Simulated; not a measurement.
# Barriers and T(E) in SiC/ZrN, part 2 of 5

Is SiC/ZrN a contact for electrons or for holes? The semiconductor is SiC zinc blende(111), undoped, with its far face capped by hydrogen, and the metal is ZrN rock salt(111), in direct contact. After relaxation the nearest pair at the metal is N–Si at 1.75 Å, along the normal. The common net has a side of 3.097 Å, which strains the semiconductor by +0.0 % and the metal by -4.8 %, against typed lattice constants near PBE's. The first steps treat the bulk crystals alone.

PBE DFT, plane waves, PAW files (the session's first sound run).

So far. Step 2 (Layer spacing of the electrode, electrode SiC zinc …): Little changed from the start: no atom moved by 0.005 Å and no cell edge by 0.1 %.

## Step 4: Relaxation

System of this step: SiC/ZrN. The cell holds 18 atoms: 6 C, 6 Si, 3 N, 2 Zr and 1 H. Its edges and angles: a = 3.097 Å, b = 3.097 Å, c = 36.659 Å, α = 90.0°, β = 90.0°, γ = 120.0°. Vacuum lies along c.

The bonds at the contact set its dipole, and with it the barrier heights, so the interface is relaxed first in a short slab. The dipole correction removes the field between the unlike outer faces.

Contents of input.yaml:

```yaml
crystal:
  lattice:
    - [3.097, 0.0, 0.0]
    - [-1.5485, 2.6820806755, 0.0]
    - [0.0, 0.0, 36.6594945842]
  atoms:
    - { symbol: C, position: [0.0, 0.0, 0.2182245034] }
    - { symbol: Si, position: [0.33333333, 0.66666667, 0.2354701528] }
    - { symbol: C, position: [0.33333333, 0.66666667, 0.2872071011] }
    - { symbol: Si, position: [0.66666667, 0.33333333, 0.3044527505] }
    - { symbol: C, position: [0.66666667, 0.33333333, 0.3561896988] }
    - { symbol: Si, position: [0.0, 0.0, 0.3734353482] }
    - { symbol: C, position: [0.0, 0.0, 0.425809229] }
    - { symbol: Si, position: [0.33333333, 0.66666667, 0.4430548784] }
    - { symbol: C, position: [0.33333333, 0.66666667, 0.4947918267] }
    - { symbol: Si, position: [0.66666667, 0.33333333, 0.5120374761] }
    - { symbol: C, position: [0.66666667, 0.33333333, 0.5637744244] }
    - { symbol: Si, position: [0.0, 0.0, 0.5810200738] }
    - { symbol: "N", position: [0.0, 0.0, 0.6320300515] }
    - { symbol: Zr, position: [0.33333333, 0.66666667, 0.6694664128] }
    - { symbol: "N", position: [0.66666667, 0.33333333, 0.7069027741] }
    - { symbol: Zr, position: [0.0, 0.0, 0.7443391353] }
    - { symbol: "N", position: [0.33333333, 0.66666667, 0.7817754966] }
    - { symbol: H, position: [0.0, 0.0, 0.1882186342] }
kpoints:
  mp_grid: { grid: [8, 8, 1] }
scf:
  occupations: { method: fermi_dirac, width: 0.1 }
  max_iter: 150
hamiltonian:
  xc: pbe
efield:
  axis: 3
  dipole_correction: true
relax:
  f_tol: 0.04
  max_steps: 60
output:
  forces: true
```

Started as:

```console
$ dft run input.yaml --threads 4 --pin off --max-ram 12288MiB --backend cpu --events-out ev --progress --plain --runs-dir out
```

Numbers of over 12 decimals in the logs are rounded to 6 here.

Output:

```text
[...]
Crystal: 18 atoms, lattice volume = 304.509 Å³
Basis set: ecut = 420 eV, 5919 PW (Γ), exchange–correlation on 48×48×500 points (8 copies of the dense FFT grid, shifted against one another)
Bands: 62, of which v1, the nominal top of the filled ones, is band 44 counted from 1 (43 counted from 0)
Symmetry: 6 space group operations
[...]
k-points: 10 of 64 (time reversal used)
[...]
SCF iter   1: F=—  HF=-14863.224281 eV  |F-HF|=—  |Δ(HF+E_count)|=         —  Δρ=9.56e-3  dr2=3.31e0  ethr=1.77e-3  p=-0.211 e·Å  D=-1.26e-1 V/Å  ΔV_dip=4.61 eV  dr2_dipole=7.57e-1  V_vac-E_F(+/−)=8.20/3.61 eV  ⟨swp⟩=8.7  Hψ=3504  notcnv=0  defer=42
efield: sawtooth ramp at fractional position 0.9350 (placed from the atoms, in the widest stretch of the axis that holds none; the zero of the levels goes with the place), width 0.1000; the density the first Hamiltonian is built on has a dipole p = -0.211 e·Å; the dipole correction subtracts the counter field D = -1.26e-1 V/Å, which shifts the + side's vacuum level by +4.61 eV against the − side's; the planar-averaged density in the ramp window peaks in size at 1.3e-4 e/Å³
[...]
SCF iter   2: F=—  HF=-14863.776705 eV  |F-HF|=—  |Δ(HF+E_count)|=   5.52e-1  Δρ=2.16e-2  dr2=4.70e1  ethr=1.77e-3  p=-0.067 e·Å  D=-4.00e-2 V/Å  ΔV_dip=1.47 eV  dr2_dipole=5.76e1  V_vac-E_F(+/−)=7.63/6.16 eV  ⟨swp⟩=3.3  Hψ=981  notcnv=1  defer=80  recentre
[...]
SCF iter  10: F=-14863.073210 eV  HF=-14863.073241 eV  |F-HF|=3.15e-5  |Δ(HF+E_count)|=   1.20e-5  Δρ=4.88e-5  dr2=3.07e-5  ethr=4.55e-8  p=-0.228 e·Å  D=-1.35e-1 V/Å  ΔV_dip=4.96 eV  dr2_dipole=1.09e-5  V_vac-E_F(+/−)=8.04/3.08 eV  ⟨swp⟩=5.2  Hψ=2180  notcnv=0
SCF 1 converged in 10 iterations: F = -14863.073210 eV  dr2 = 3.07e-5
[...]
relax step   1: F+E_penalty+E_count = -14863.07320975 eV  Δ(F+E_penalty+E_count) = +0.000e0 eV  max|allowed force component| = 5.844e0 eV/Å  Δτ_max = 0.0000 Å  (10 SCF iters, dr2 threshold 4.00e-5 eV, accepted)
[...]
SCF iter   1: F=—  HF=-14865.036643 eV  |F-HF|=—  |Δ(HF+E_count)|=         —  Δρ=2.15e-2  dr2=3.20e0  ethr=3.10e-3  p=-0.228 e·Å  D=-1.35e-1 V/Å  ΔV_dip=4.96 eV  dr2_dipole=3.41e-1  V_vac-E_F(+/−)=8.53/3.57 eV  ⟨swp⟩=5.1  Hψ=2130  notcnv=0  defer=42
efield: sawtooth ramp at fractional position 0.9350 (handed on by an earlier solve), width 0.1000; the density the first Hamiltonian is built on has a dipole p = -0.228 e·Å; the dipole correction subtracts the counter field D = -1.35e-1 V/Å, which shifts the + side's vacuum level by +4.96 eV against the − side's; the planar-averaged density in the ramp window peaks in size at 2.8e-6 e/Å³
[...]
SCF iter   2: F=—  HF=-14866.165846 eV  |F-HF|=—  |Δ(HF+E_count)|=    1.13e0  Δρ=5.13e-2  dr2=1.21e2  ethr=3.10e-3  p=-0.368 e·Å  D=-2.19e-1 V/Å  ΔV_dip=8.02 eV  dr2_dipole=7.17e1  V_vac-E_F(+/−)=9.20/1.19 eV  ⟨swp⟩=2.9  Hψ=1084  notcnv=0  defer=92  recentre
[...]
SCF iter  12: F=-14864.582707 eV  HF=-14864.582710 eV  |F-HF|=2.72e-6  |Δ(HF+E_count)|=   1.80e-5  Δρ=4.94e-5  dr2=9.51e-6  ethr=1.14e-7  p=-0.234 e·Å  D=-1.39e-1 V/Å  ΔV_dip=5.11 eV  dr2_dipole=1.05e-6  V_vac-E_F(+/−)=7.96/2.85 eV  ⟨swp⟩=4.0  Hψ=2290  notcnv=0
SCF 2 converged in 12 iterations: F = -14864.582707 eV  dr2 = 9.51e-6
relax step   2: F+E_penalty+E_count = -14864.58270735 eV  Δ(F+E_penalty+E_count) = -1.509e0 eV  max|allowed force component| = 2.224e0 eV/Å  Δτ_max = 0.1944 Å  (12 SCF iters, dr2 threshold 1.00e-4 eV, accepted)
[...]
SCF iter   7: F=-14864.952489 eV  HF=-14864.952494 eV  |F-HF|=5.31e-6  |Δ(HF+E_count)|=   1.34e-5  Δρ=4.74e-5  dr2=9.63e-6  ethr=1.14e-7  p=-0.171 e·Å  D=-1.02e-1 V/Å  ΔV_dip=3.72 eV  dr2_dipole=1.03e-6  V_vac-E_F(+/−)=7.08/3.35 eV  ⟨swp⟩=3.1  Hψ=2378  notcnv=0
SCF 3 converged in 7 iterations: F = -14864.952489 eV  dr2 = 9.63e-6
relax step   3: F+E_penalty+E_count = -14864.95248868 eV  Δ(F+E_penalty+E_count) = -3.698e-1 eV  max|allowed force component| = 8.046e-1 eV/Å  Δτ_max = 0.1945 Å  (7 SCF iters, dr2 threshold 1.00e-4 eV, accepted)
[...]
relax step   4: F+E_penalty+E_count = -14865.01329668 eV  Δ(F+E_penalty+E_count) = -6.081e-2 eV  max|allowed force component| = 5.740e-1 eV/Å  Δτ_max = 0.1291 Å  (7 SCF iters, dr2 threshold 8.47e-5 eV, accepted)
[...]
relax step   5: F+E_penalty+E_count = -14865.01818540 eV  Δ(F+E_penalty+E_count) = -4.889e-3 eV  max|allowed force component| = 1.401e-1 eV/Å  Δτ_max = 0.0416 Å  (6 SCF iters, dr2 threshold 4.31e-5 eV, accepted)
[...]
relax step   6: F+E_penalty+E_count = -14865.02028255 eV  Δ(F+E_penalty+E_count) = -2.097e-3 eV  max|allowed force component| = 6.293e-2 eV/Å  Δτ_max = 0.0166 Å  (8 SCF iters, accepted)
SCF iter   1: F=—  HF=-14865.020865 eV  |F-HF|=—  |Δ(HF+E_count)|=         —  Δρ=2.68e-4  dr2=4.99e-4  ethr=4.75e-6  p=-0.174 e·Å  D=-1.03e-1 V/Å  ΔV_dip=3.79 eV  dr2_dipole=4.40e-5  V_vac-E_F(+/−)=7.23/3.44 eV  ⟨swp⟩=2.0  Hψ=1095  notcnv=0  defer=82
[...]
SCF iter   7: F=-14865.020503 eV  HF=-14865.020503 eV  |F-HF|=1.81e-9  |Δ(HF+E_count)|=   3.50e-9  Δρ=1.48e-6  dr2=7.49e-9  ethr=1.14e-10  p=-0.172 e·Å  D=-1.02e-1 V/Å  ΔV_dip=3.76 eV  dr2_dipole=8.12e-11  V_vac-E_F(+/−)=7.22/3.47 eV  ⟨swp⟩=5.0  Hψ=2017  notcnv=0
SCF 7 converged in 7 iterations: F = -14865.020503 eV  dr2 = 7.49e-9
relax step   7: F+E_penalty+E_count = -14865.02050265 eV  Δ(F+E_penalty+E_count) = -2.201e-4 eV  max|allowed force component| = 2.446e-2 eV/Å  Δτ_max = 0.0027 Å  (7 SCF iters, accepted)
NSCF: frozen V_eff on 10 k-points
the band table was solved once a step of the walk had ended and its energy, with any forces and stress, was formed, with the checks that follow a solve (4199 applications of the Hamiltonian). They found nothing against the state; the energy, forces and stress were not computed again (output.eigenvalues in the input reference)
SCF converged after 7 iterations
Free energy (F): -14865.020503 eV
[...]
Internal energy: -14865.018881 eV  (E = F + TS)
E sigma→0 (E₀):  -14865.019692 eV
Entropy (-TS):   -0.001621 eV (-0.090 meV/atom)
Fermi energy:    4.716771 eV
Dipole field:    D = -0.102446 V/Å  (p = -0.172399 e·Å, saw-weighted, corrected)
Work function:   Φ+ = 7.2242 eV   Φ− = 3.4685 eV
Levels:          The Fermi level and band energies are counted from a zero that moves with the ramp; work functions are not
[...]
--- Forces (eV/Å), atoms counted from 1 ---
  atom   1  C     -0.00000000     0.00000000     0.00013576
  atom   2  Si     0.00000000    -0.00000000    -0.00010063
  atom   3  C     -0.00000000     0.00000000     0.00021704
  atom   4  Si     0.00000000    -0.00000000    -0.00056578
  atom   5  C     -0.00000000     0.00000000     0.00051511
  atom   6  Si     0.00000000    -0.00000000    -0.00067275
  atom   7  C     -0.00000000     0.00000000     0.00056381
  atom   8  Si     0.00000000    -0.00000000    -0.00089262
  atom   9  C     -0.00000000     0.00000000     0.00128025
  atom  10  Si     0.00000000    -0.00000000     0.00154714
  atom  11  C     -0.00000000     0.00000000     0.00737123
  atom  12  Si     0.00000000    -0.00000000    -0.02445395
  atom  13  N      0.00000000    -0.00000000     0.00148840
  atom  14  Zr     0.00000000    -0.00000000     0.01544403
  atom  15  N      0.00000000     0.00000000    -0.00106940
  atom  16  Zr    -0.00000000     0.00000000    -0.00095472
  atom  17  N      0.00000000     0.00000000     0.00046460
  atom  18  H      0.00000000    -0.00000000    -0.00027374
  max |Σ_I F_I| component: 4.38e-5 eV/Å
--- Band table (eV; the first three rows and the last of 10) ---
  k-point 0: bands = [... 40 lower, 4.0348, 4.0348, 4.1342, 4.1342, 6.9581, 6.9581, 7.1401, 7.4650, ... 14 higher]
  k-point 1: bands = [... 40 lower, 3.5992, 3.6608, 3.8435, 4.0021, 6.5940, 7.4121, 7.4674, 7.7370, ... 14 higher]
  k-point 2: bands = [... 40 lower, 3.2763, 3.4323, 3.4363, 3.6087, 5.8472, 7.6060, 7.8304, 8.1411, ... 14 higher]
  k-point 9: bands = [... 40 lower, 2.2445, 2.4720, 3.8007, 4.0669, 6.8773, 7.6066, 7.9141, 8.3238, ... 14 higher]
--- Relaxed structure (7 steps of the walk, 7 accepted, 0 SCFs on fresh bases) ---
  F+E_penalty+E_count = -14865.02050265 eV   max|allowed force component| = 2.446e-2 eV/Å
  atoms:
    - { symbol: C, position: [1.43917799526741e-17, -1.8046835067146236e-17, 0.221713] }
    - { symbol: Si, position: [0.333333, 0.666667, 0.237976] }
    - { symbol: C, position: [0.333333, 0.666667, 0.289678] }
    - { symbol: Si, position: [0.666667, 0.333333, 0.306957] }
    - { symbol: C, position: [0.666667, 0.333333, 0.358678] }
    - { symbol: Si, position: [1.4391779952674115e-17, -1.8046835067146258e-17, 0.375925] }
    - { symbol: C, position: [1.4391779952674088e-17, -1.804683506714626e-17, 0.427654] }
    - { symbol: Si, position: [0.333333, 0.666667, 0.444895] }
    - { symbol: C, position: [0.333333, 0.666667, 0.496625] }
    - { symbol: Si, position: [0.666667, 0.333333, 0.513874] }
    - { symbol: C, position: [0.666667, 0.333333, 0.565646] }
    - { symbol: Si, position: [1.4391779952674174e-17, -1.804683506714615e-17, 0.582647] }
    - { symbol: N, position: [1.4391779952674944e-17, -1.8046835067144853e-17, 0.630465] }
    - { symbol: Zr, position: [0.333333, 0.666667, 0.663776] }
    - { symbol: N, position: [0.666667, 0.333333, 0.697999] }
    - { symbol: Zr, position: [1.439177995267196e-17, -1.8046835067155663e-17, 0.743842] }
    - { symbol: N, position: [0.333333, 0.666667, 0.768307] }
    - { symbol: H, position: [1.4391779952674106e-17, -1.8046835067146255e-17, 0.191543] }
```

Elapsed: 39 s, on 4 threads of Arm Neoverse V1, shared host; peak memory 0.81 GiB; 2.5 min of CPU time.

Relaxation path:

```tsv
step	energy less that of the first step (eV)	largest force component (eV/Å)
1	0.0000	5.8440
2	-1.5095	2.2236
3	-1.8793	0.8046
4	-1.9401	0.5740
5	-1.9450	0.1401
6	-1.9471	0.0629
7	-1.9473	0.0245
```

Forces are held to the 6 operations that the run works with; a distortion that breaks them can't arise in this run.

The atoms that moved most (Å):

```tsv
atom	dx	dy	dz	length
N17	0.000	0.000	-0.494	0.494
N15	0.000	0.000	-0.326	0.326
Zr14	0.000	0.000	-0.209	0.209
C1	0.000	0.000	0.128	0.128
H18	0.000	0.000	0.122	0.122
Si2	0.000	0.000	0.092	0.092
Si4	0.000	0.000	0.092	0.092
Si6	0.000	0.000	0.091	0.091
```

Numbers from this step:

| Property | Result |
| --- | --- |
| free energy | -14865.0205 eV |
| Fermi energy | 4.717 eV |
| work function, upper face | 7.224 eV |
| work function, lower face | 3.469 eV |
| dipole moment | -0.1724 e·Å |
| dipole field | -0.1024 V/Å |

The largest force component on a free atom ends at 0.024 eV/Å. The work functions of the outer faces are 3.47 and 7.22 eV.

(Continued in part 3 of 5.)

[Logs are printed without paths, hosts, clocks, repeated set-up lines and the standing remarks that a program may print on its own settings, such as how far it seeks lower states.]

[Hosts, paths, dates, database ids (printed as entryN), source tags and the programs' standing remarks are cut or masked in the printed files.]
